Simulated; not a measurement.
# Mg on V(100): change of the work function, part 3 of 5

Wanted: Δφ(θ) for Mg/V(100), starting from the hollow site.

Plane-wave DFT, LDA, built-in PAW.

So far, work function, upper face (eV): step 2 (the clean slab) 3.99; step 3 (21 atoms, coverage 0.25 ML, cell 2x2) 3.70.

**4. The covered slab, k-mesh 5×5×1, coverage 0.5 ML**

System of this step: MgV10 (Mg/V(100)). The cell holds 22 atoms: 20 V and 2 Mg. Its edges and angles: a = 6.040 Å, b = 6.040 Å, c = 25.781 Å, α = 90.0°, β = 90.0°, γ = 90.0°. Vacuum lies along c.

Another coverage, to see how the dipoles act on each other as their distance changes.

File input.yaml:

```yaml
crystal:
  lattice:
    - [6.04, 0.0, 0.0]
    - [0.0, 6.04, 0.0]
    - [0.0, 0.0, 25.7807020447]
  atoms:
    - { symbol: V, position: [0.0, 0.0, 0.3490983288] }
    - { symbol: V, position: [0.25, 0.25, 0.4076692707] }
    - { symbol: V, position: [0.0, 0.0, 0.4609426716] }
    - { symbol: V, position: [0.25, 0.25, 0.5186314114] }
    - { symbol: V, position: [0.0, 0.0, 0.5644335776] }
    - { symbol: V, position: [0.0, 0.5, 0.3490983288] }
    - { symbol: V, position: [0.25, 0.75, 0.4076692707] }
    - { symbol: V, position: [0.0, 0.5, 0.4609426716] }
    - { symbol: V, position: [0.25, 0.75, 0.5186314114] }
    - { symbol: V, position: [0.0, 0.5, 0.5644335776] }
    - { symbol: V, position: [0.5, 0.0, 0.3490983288] }
    - { symbol: V, position: [0.75, 0.25, 0.4076692707] }
    - { symbol: V, position: [0.5, 0.0, 0.4609426716] }
    - { symbol: V, position: [0.75, 0.25, 0.5186314114] }
    - { symbol: V, position: [0.5, 0.0, 0.5644335776] }
    - { symbol: V, position: [0.5, 0.5, 0.3490983288] }
    - { symbol: V, position: [0.75, 0.75, 0.4076692707] }
    - { symbol: V, position: [0.5, 0.5, 0.4609426716] }
    - { symbol: V, position: [0.75, 0.75, 0.5186314114] }
    - { symbol: V, position: [0.5, 0.5, 0.5644335776] }
    - { symbol: Mg, position: [0.25, 0.25, 0.6509016712] }
    - { symbol: Mg, position: [0.75, 0.75, 0.6509016712] }
kpoints:
  mp_grid: { grid: [5, 5, 1] }
hamiltonian:
  xc: lda
scf:
  occupations: { method: fermi_dirac, width: 0.1 }
  convergence: { dr2_threshold: 1.0e-08 }
efield:
  axis: 3
  dipole_correction: true
  ramp_position: 0.97
  ramp_width: 0.06
relax:
  f_tol: 0.02
  max_steps: 60
  constraints: [{ sites: [0, 1, 5, 6, 10, 11, 15, 16] }]
output:
  bader: true
  dos: { projected: true, e_range: [-8, 4] }
  write_potential: true
  write_density: true
  volumetric_format: npy
```

Launch:

```sh
$ dft run input.yaml --threads 4 --pin off --max-ram 12288MiB --backend cpu --events-out ev --progress --plain --runs-dir out
```

Numbers of over 12 decimals in the logs are rounded to 6 here.

Output:

```text
[...]
Crystal: 22 atoms, lattice volume = 940.521 Å³
Basis set: ecut = 420 eV, 18379 PW (Γ)
Bands: 168, of which v1, the nominal top of the filled ones, is band 140 counted from 1 (139 counted from 0)
Symmetry: 16 space group operations
[...]
k-points: 6 of 25
[...]
SCF iter   1: F=—  HF=-60999.526019 eV  |F-HF|=—  |Δ(HF+E_count)|=         —  Δρ=2.75e-2  dr2=6.39e1  ethr=1.77e-3  p=0.256 e·Å  D=4.93e-2 V/Å  ΔV_dip=-1.27 eV  dr2_dipole=2.05e1  V_vac-E_F(+/−)=2.94/4.21 eV  ⟨swp⟩=10.8  Hψ=4872  notcnv=0
[...]
SCF iter  12: F=-60998.720269 eV  HF=-60998.720269 eV  |F-HF|=1.67e-10  |Δ(HF+E_count)|=   4.59e-9  Δρ=2.90e-7  dr2=1.41e-9  ethr=3.57e-12  p=0.147 e·Å  D=2.83e-2 V/Å  ΔV_dip=-0.73 eV  dr2_dipole=2.05e-11  V_vac-E_F(+/−)=3.33/4.06 eV  ⟨swp⟩=10.8  Hψ=6468  notcnv=0
SCF 1 converged in 12 iterations: F = -60998.720269 eV  dr2 = 1.41e-9
[...]
relax step   1: F+E_penalty+E_count = -60998.72026898 eV  Δ(F+E_penalty+E_count) = +0.000e0 eV  max|allowed force component| = 7.166e-1 eV/Å  Δτ_max = 0.0000 Å  (12 SCF iters, accepted)
[...]
SCF iter  10: F=-60998.902739 eV  HF=-60998.902739 eV  |F-HF|=4.37e-10  |Δ(HF+E_count)|=  5.46e-10  Δρ=2.22e-7  dr2=6.00e-10  ethr=1.00e-12  p=0.146 e·Å  D=2.82e-2 V/Å  ΔV_dip=-0.73 eV  dr2_dipole=4.01e-12  V_vac-E_F(+/−)=3.33/4.06 eV  ⟨swp⟩=8.5  Hψ=5708  notcnv=0
SCF 2 converged in 10 iterations: F = -60998.902739 eV  dr2 = 6.00e-10
relax step   2: F+E_penalty+E_count = -60998.90273943 eV  Δ(F+E_penalty+E_count) = -1.825e-1 eV  max|allowed force component| = 4.406e-1 eV/Å  Δτ_max = 0.1473 Å  (10 SCF iters, accepted)
[...]
SCF iter  10: F=-60998.983089 eV  HF=-60998.983089 eV  |F-HF|=1.53e-9  |Δ(HF+E_count)|=   5.43e-8  Δρ=6.31e-7  dr2=4.94e-9  ethr=3.57e-12  p=0.137 e·Å  D=2.63e-2 V/Å  ΔV_dip=-0.68 eV  dr2_dipole=4.22e-10  V_vac-E_F(+/−)=3.38/4.06 eV  ⟨swp⟩=10.8  Hψ=6844  notcnv=0
SCF 3 converged in 10 iterations: F = -60998.983089 eV  dr2 = 4.94e-9
[...]
relax step   3: F+E_penalty+E_count = -60998.98308917 eV  Δ(F+E_penalty+E_count) = -8.035e-2 eV  max|allowed force component| = 1.258e-1 eV/Å  Δτ_max = 0.1950 Å  (10 SCF iters, accepted)
[...]
relax step   4: F+E_penalty+E_count = -60998.97725640 eV  Δ(F+E_penalty+E_count) = +5.833e-3 eV  max|allowed force component| = 1.982e-1 eV/Å  Δτ_max = 0.0465 Å  (9 SCF iters, rejected (line search))
SCF iter   1: F=—  HF=-60999.000151 eV  |F-HF|=—  |Δ(HF+E_count)|=         —  Δρ=2.65e-3  dr2=2.49e-1  ethr=2.52e-3  p=0.138 e·Å  D=2.66e-2 V/Å  ΔV_dip=-0.69 eV  dr2_dipole=7.00e-4  V_vac-E_F(+/−)=3.35/4.04 eV  ⟨swp⟩=3.5  Hψ=1641  notcnv=0
[...]
SCF iter  10: F=-60998.988952 eV  HF=-60998.988952 eV  |F-HF|=1.49e-9  |Δ(HF+E_count)|=  2.62e-10  Δρ=3.80e-7  dr2=2.22e-9  ethr=3.57e-12  p=0.139 e·Å  D=2.67e-2 V/Å  ΔV_dip=-0.69 eV  dr2_dipole=2.85e-11  V_vac-E_F(+/−)=3.37/4.06 eV  ⟨swp⟩=10.3  Hψ=6509  notcnv=0
SCF 5 converged in 10 iterations: F = -60998.988952 eV  dr2 = 2.22e-9
relax step   5: F+E_penalty+E_count = -60998.98895182 eV  Δ(F+E_penalty+E_count) = -5.863e-3 eV  max|allowed force component| = 1.476e-2 eV/Å  Δτ_max = 0.0218 Å  (10 SCF iters, accepted)
[...]
SCF converged after 10 iterations
Free energy (F): -60998.988952 eV
[...]
Internal energy: -60998.037767 eV  (E = F + TS)
E sigma→0 (E₀):  -60998.513360 eV
Entropy (-TS):   -0.951185 eV (-43.236 meV/atom)
Fermi energy:    2.597611 eV
Dipole field:    D = 0.026726 V/Å  (p = 0.138911 e·Å, saw-weighted, corrected)
Work function:   Φ+ = 3.3675 eV   Φ− = 4.0565 eV
[...]
--- Forces (eV/Å), atoms counted from 1 ---
  atom   1  V      0.00000000    -0.00000000     1.78568532
  atom   2  V      0.00000000     0.00000000    -1.76963542
  atom   3  V     -0.00000000    -0.00000000     0.00472774
  atom   4  V      0.00000000     0.00000000     0.01461421
  atom   5  V     -0.00000000    -0.00000000     0.00243149
  atom   6  V      0.00000000     0.00000000     1.78568532
  atom   7  V      0.00000000     0.00000000    -1.80511035
  atom   8  V     -0.00000000     0.00000000     0.00472774
  atom   9  V      0.00000000     0.00000000    -0.01094481
  atom  10  V     -0.00000000     0.00000000     0.00243149
  atom  11  V      0.00000000    -0.00000000     1.78568532
  atom  12  V      0.00000000     0.00000000    -1.80511035
  atom  13  V     -0.00000000     0.00000000     0.00472774
  atom  14  V      0.00000000     0.00000000    -0.01094481
  atom  15  V     -0.00000000     0.00000000     0.00243149
  atom  16  V      0.00000000    -0.00000000     1.78568532
  atom  17  V      0.00000000     0.00000000    -1.76963542
  atom  18  V     -0.00000000    -0.00000000     0.00472774
  atom  19  V      0.00000000     0.00000000     0.01461421
  atom  20  V     -0.00000000    -0.00000000     0.00243149
  atom  21  Mg     0.00000000     0.00000000    -0.01476086
  atom  22  Mg     0.00000000     0.00000000    -0.01476086
  max |Σ_I F_I| component: 2.96e-4 eV/Å
--- Band table (eV; the first three rows and the last of 6) ---
  k-point 0: bands = [... 136 lower, 2.4860, 2.6125, 2.7435, 2.8409, 2.8409, 2.9509, 2.9655, 2.9655, ... 24 higher]
  k-point 1: bands = [... 136 lower, 2.3764, 2.5017, 2.5051, 2.7826, 2.8128, 2.8655, 2.9464, 3.0383, ... 24 higher]
  k-point 2: bands = [... 136 lower, 2.4383, 2.5587, 2.5721, 2.5804, 2.6572, 2.6800, 2.6957, 2.8383, ... 24 higher]
  k-point 5: bands = [... 136 lower, 2.0512, 2.1481, 2.1873, 2.2153, 2.3844, 2.5524, 2.6358, 2.7043, ... 24 higher]
--- Relaxed structure (5 steps of the walk, 4 accepted, 0 SCFs on fresh bases) ---
  F+E_penalty+E_count = -60998.98895182 eV   max|allowed force component| = 1.476e-2 eV/Å
  atoms:
    - { symbol: V, position: [0.0, 0.0, 0.3490983288] }
    - { symbol: V, position: [0.25, 0.25, 0.4076692707] }
    - { symbol: V, position: [0, 0, 0.460505] }
    - { symbol: V, position: [0.25, 0.25, 0.519681] }
    - { symbol: V, position: [0, 0, 0.564045] }
    - { symbol: V, position: [0.0, 0.5, 0.3490983288] }
    - { symbol: V, position: [0.25, 0.750000, 0.4076692707] }
    - { symbol: V, position: [0, 0.5, 0.460505] }
    - { symbol: V, position: [0.25, 0.750000, 0.518275] }
    - { symbol: V, position: [0, 0.5, 0.564045] }
    - { symbol: V, position: [0.5, 0.0, 0.3490983288] }
    - { symbol: V, position: [0.750000, 0.25, 0.4076692707] }
    - { symbol: V, position: [0.5, 0, 0.460505] }
    - { symbol: V, position: [0.750000, 0.25, 0.518275] }
    - { symbol: V, position: [0.5, 0, 0.564045] }
    - { symbol: V, position: [0.5, 0.5, 0.3490983288] }
    - { symbol: V, position: [0.750000, 0.750000, 0.4076692707] }
    - { symbol: V, position: [0.5, 0.5, 0.460505] }
    - { symbol: V, position: [0.750000, 0.750000, 0.519681] }
    - { symbol: V, position: [0.5, 0.5, 0.564045] }
    - { symbol: Mg, position: [0.25, 0.25, 0.638469] }
    - { symbol: Mg, position: [0.750000, 0.750000, 0.638469] }
--- Bader charges: 22 sites ---
  site symbol  charge [e]  shift [e]
     0      V     -0.0543     0.0003
     1      V     -0.0207     0.0005
     2      V      0.1298     0.0013
     3      V     -0.0832     0.0006
     4      V     -0.3548     0.0004
     5      V     -0.0543     0.0003
     6      V     -0.0109     0.0005
     7      V      0.1298     0.0013
     8      V      0.0116     0.0005
     9      V     -0.3548     0.0004
    10      V     -0.0543     0.0003
    11      V     -0.0109     0.0005
    12      V      0.1299     0.0013
    13      V      0.0116     0.0005
    14      V     -0.3548     0.0004
    15      V     -0.0544     0.0003
    16      V     -0.0207     0.0005
    17      V      0.1299     0.0013
    18      V     -0.0832     0.0006
    19      V     -0.3548     0.0004
    20     Mg      0.6618     0.0004
    21     Mg      0.6618     0.0004
  estimated error of the sums over rays = 1.1e-3 e
```

It took 3.7 min on 4 threads of Arm Neoverse V2, shared host; peak memory 3.4 GiB.

Relaxation path:

| step | energy less that of the first step (eV) | largest force component (eV/Å) |
| --- | --- | --- |
| 1 | 0.0000 | 0.7166 |
| 2 | -0.1825 | 0.4406 |
| 3 | -0.2628 | 0.1258 |
| 4 | -0.2570 | 0.1982 |
| 5 | -0.2687 | 0.0148 |

Relaxation step 4 was tried and not accepted.

Forces are held to the 16 operations that the run works with; a distortion that breaks them can't arise in this run.

The atoms that moved most (Å):

| atom | dx | dy | dz | length |
| --- | --- | --- | --- | --- |
| Mg21 | 0.000 | 0.000 | -0.321 | 0.321 |
| Mg22 | 0.000 | 0.000 | -0.321 | 0.321 |
| V4 | 0.000 | 0.000 | 0.027 | 0.027 |
| V19 | 0.000 | 0.000 | 0.027 | 0.027 |
| V18 | 0.000 | 0.000 | -0.011 | 0.011 |
| V3 | 0.000 | 0.000 | -0.011 | 0.011 |
| V8 | 0.000 | 0.000 | -0.011 | 0.011 |
| V13 | 0.000 | 0.000 | -0.011 | 0.011 |

The relaxed structure:

```cif
data_structure
_symmetry_space_group_name_H-M 'P 1'
_symmetry_Int_Tables_number 1
_cell_length_a 6.0400
_cell_length_b 6.0400
_cell_length_c 25.7807
_cell_angle_alpha 90.000
_cell_angle_beta 90.000
_cell_angle_gamma 90.000
_cell_volume 940.52
loop_
_atom_site_label
_atom_site_type_symbol
_atom_site_fract_x
_atom_site_fract_y
_atom_site_fract_z
_atom_site_occupancy
V1 V 0.00000 0.00000 0.34910 1
V2 V 0.25000 0.25000 0.40767 1
V3 V 0.00000 0.00000 0.46050 1
V4 V 0.25000 0.25000 0.51968 1
V5 V 0.00000 0.00000 0.56405 1
V6 V 0.00000 0.50000 0.34910 1
V7 V 0.25000 0.75000 0.40767 1
V8 V 0.00000 0.50000 0.46050 1
V9 V 0.25000 0.75000 0.51828 1
V10 V 0.00000 0.50000 0.56405 1
V11 V 0.50000 0.00000 0.34910 1
V12 V 0.75000 0.25000 0.40767 1
V13 V 0.50000 0.00000 0.46050 1
V14 V 0.75000 0.25000 0.51828 1
V15 V 0.50000 0.00000 0.56405 1
V16 V 0.50000 0.50000 0.34910 1
V17 V 0.75000 0.75000 0.40767 1
V18 V 0.50000 0.50000 0.46050 1
V19 V 0.75000 0.75000 0.51968 1
V20 V 0.50000 0.50000 0.56405 1
Mg21 Mg 0.25000 0.25000 0.63847 1
Mg22 Mg 0.75000 0.75000 0.63847 1
```

Numbers from this step:

* energy at zero smearing: -60998.5134 eV
* work function, upper face: 3.368 eV
* work function, lower face: 4.057 eV
* dipole along the normal: 0.1389 e·Å
* step between the vacuum levels: -0.6890 eV

The density of states has structure finer than the step of the table below, so its rows give means over 0.25 eV, whole bins alone (the curve runs from -8 to 1.41 eV). Peaks (eV: height): -2.260: 65.3, -2.170: 65.2, -1.470: 76.8, -1.200: 110, -0.840: 62.3, 0.600: 52.4, 1.290: 106.

Density of states against energy, zero at the Fermi level; means over each step:

| energy (eV) | density of states (states/eV a cell) |
| --- | --- |
| -6.50 | 0 |
| -6.25 | 0.307 |
| -6.00 | 1.41 |
| -5.75 | 1.31 |
| -5.50 | 2.36 |
| -5.25 | 1.37 |
| -5.00 | 1.66 |
| -4.75 | 4.30 |
| -4.50 | 3.31 |
| -4.25 | 3.93 |
| -4.00 | 2.16 |
| -3.75 | 7.98 |
| -3.50 | 7.85 |
| -3.25 | 13.1 |
| -3.00 | 15.0 |
| -2.75 | 22.7 |
| -2.50 | 25.5 |
| -2.25 | 35.2 |
| -2.00 | 21.1 |
| -1.75 | 24.3 |
| -1.50 | 35.9 |
| -1.25 | 40.5 |
| -1.00 | 32.2 |
| -0.75 | 39.8 |
| -0.50 | 40.0 |
| -0.25 | 27.2 |
| 0.00 | 23.3 |
| 0.25 | 34.6 |
| 0.50 | 39.2 |
| 0.75 | 28.0 |
| 1.00 | 29.8 |
| 1.25 | 30.7 |

Projected DOS per atom over height of the atomic layer and energy from the Fermi level. Layers: V4 V4 V4 V4 V4 Mg2 from below.

Ten even steps from '0' (0.00 states/eV) to '9' (3.19 states/eV), each cell a mean:
```
723140
723270
932260
523230
644460
755550
454561
232330
444330
234420
122321
111111
000000
000000
000000
000000
000000
000000
000000
000000
000000
000000
```
Columns: height of the atomic layer (Å) from 9 to 16.5 (not evenly spaced); rows upwards: energy from the Fermi level (eV) from -7.96 to 1.34.

The relaxation took 5 steps and lowered the energy by 0.27 eV; the largest force on the free atoms ends at 0.015 eV/Å.

The covered face has 3.37 eV, -0.62 eV against the clean one; the bare back face has moved by -0.01 eV, a measure of how thin the slab is.

**5. The covered slab, k-mesh 10×10×1, coverage 1 ML**

System of this step: MgV5 (Mg/V(100)). The cell holds 6 atoms: 5 V and 1 Mg. Its edges and angles: a = 3.020 Å, b = 3.020 Å, c = 25.781 Å, α = 90.0°, β = 90.0°, γ = 90.0°. Vacuum lies along c.

Another coverage, to see how the dipoles act on each other as their distance changes.

input.yaml, the sections that differ from step 4:

```yaml
crystal:
  lattice:
    - [3.02, 0.0, 0.0]
    - [0.0, 3.02, 0.0]
    - [0.0, 0.0, 25.7807020447]
  atoms:
    - { symbol: V, position: [0.0, 0.0, 0.3490983288] }
    - { symbol: V, position: [0.5, 0.5, 0.4076692707] }
    - { symbol: V, position: [0.0, 0.0, 0.4609426716] }
    - { symbol: V, position: [0.5, 0.5, 0.5186314114] }
    - { symbol: V, position: [0.0, 0.0, 0.5644335776] }
    - { symbol: Mg, position: [0.5, 0.5, 0.6509016712] }
kpoints:
  mp_grid: { grid: [10, 10, 1] }
relax:
  f_tol: 0.02
  max_steps: 60
  constraints: [{ sites: [0, 1] }]
output:
  bader: true
  write_potential: true
  write_density: true
  volumetric_format: npy
# hamiltonian, scf, efield: as in step 4
```

Output:

```text
[...]
Crystal: 6 atoms, lattice volume = 235.130 Å³
Basis set: ecut = 420 eV, 4511 PW (Γ)
Bands: 45, of which v1, the nominal top of the filled ones, is band 38 counted from 1 (37 counted from 0)
Symmetry: 8 space group operations
[...]
k-points: 21 of 100
[...]
- { symbol: V, position: [0.0, 0.0, 0.565055] }
    - { symbol: Mg, position: [0.5, 0.5, 0.637907] }
--- Bader charges: 6 sites ---
  site symbol  charge [e]  shift [e]
     0      V     -0.0522     0.0003
     1      V     -0.0230     0.0004
     2      V      0.1090     0.0010
     3      V     -0.0350     0.0005
     4      V     -0.8482     0.0002
     5     Mg      0.8493     0.0002
  estimated error of the sums over rays = 8.4e-4 e
[key lines of the parts left out:]
SCF converged after 7 iterations
Free energy (F): -16201.115020 eV
Fermi energy:    2.967351 eV
Dipole field:    D = 0.023533 V/Å  (p = 0.030579 e·Å, saw-weighted, corrected)
Work function:   Φ+ = 3.4600 eV   Φ− = 4.0667 eV
```

The job ended after 38 s (4 threads; peak memory 0.58 GiB).

Step by step:

| step | energy less that of the first step (eV) | largest force component (eV/Å) |
| --- | --- | --- |
| 1 | 0.0000 | 0.6571 |
| 2 | -0.1167 | 0.3298 |
| 3 | -0.1331 | 0.2065 |
| 4 | -0.1393 | 0.0214 |
| 5 | -0.1394 | 0.0076 |

Forces are held to the 8 operations that the run works with; a distortion that breaks them can't arise in this run.

The atoms that moved most (Å):

| atom | dx | dy | dz | length |
| --- | --- | --- | --- | --- |
| Mg6 | 0.000 | 0.000 | -0.335 | 0.335 |
| V5 | 0.000 | 0.000 | 0.016 | 0.016 |
| V4 | 0.000 | 0.000 | 0.006 | 0.006 |

Final coordinates:

```cif
data_structure
_symmetry_space_group_name_H-M 'P 1'
_symmetry_Int_Tables_number 1
_cell_length_a 3.0200
_cell_length_b 3.0200
_cell_length_c 25.7807
_cell_angle_alpha 90.000
_cell_angle_beta 90.000
_cell_angle_gamma 90.000
_cell_volume 235.13
loop_
_atom_site_label
_atom_site_type_symbol
_atom_site_fract_x
_atom_site_fract_y
_atom_site_fract_z
_atom_site_occupancy
V1 V 0.00000 0.00000 0.34910 1
V2 V 0.50000 0.50000 0.40767 1
V3 V 0.00000 0.00000 0.46084 1
V4 V 0.50000 0.50000 0.51886 1
V5 V 0.00000 0.00000 0.56506 1
Mg6 Mg 0.50000 0.50000 0.63791 1
```

The relaxation took 5 steps and lowered the energy by 0.14 eV; the largest force on the free atoms ends at 0.0076 eV/Å.

The covered face has 3.46 eV, -0.53 eV against the clean one; the bare back face has moved by -0.00 eV, a measure of how thin the slab is.

**6. Work function against coverage**

This step: plane-wave DFT, LDA, built-in PAW; work function against coverage.

The runs are now put side by side.

Numbers from this step:

```yaml
work_function_of_the_clean_face: 3.992 eV
largest_change_of_the_work_function: -0.6249 eV
```

Table of work function of the covered face by coverage:

| coverage (adsorbates/nm²) | work function of the covered face (eV) |
| --- | --- |
| 0.00 | 3.99 |
| 2.74 | 3.70 |
| 5.48 | 3.37 |
| 10.96 | 3.46 |

The dipole per adsorbate comes from the change of the cell's dipole. Coverage, by row:

| coverage (1/nm²) | coverage (ML) | work function (eV) | change (eV) | dipole per adsorbate, positive end outwards (debye) | mean height of the added atoms over the highest substrate atom (Å) |
| --- | --- | --- | --- | --- | --- |
| 2.741 | 0.25 | 3.698 | -0.294 | 0.279 | 1.806 |
| 5.482 | 0.5 | 3.368 | -0.6249 | 0.297 | 1.919 |
| 10.96 | 1 | 3.46 | -0.5323 | 0.128 | 1.878 |

[end of part 3 of 5]

[Logs are printed without paths, hosts, clocks, repeated set-up lines and the standing remarks that a program may print on its own settings, such as how far it seeks lower states.]

[Hosts, paths, dates, database ids (printed as entryN), source tags and the programs' standing remarks are cut or masked in the printed files.]

[Maps of the electrostatic potential energy from the program leave out the sawtooth potential of an applied field or a dipole correction, so their vacuum need not be flat; planar profiles and work functions include it.]

[The density of states shown here was stored with 400 of the rows of the run's finer table, so its peaks can read low, often by over a quarter, or be missed, and its means over a window can be off by a tenth or more.]
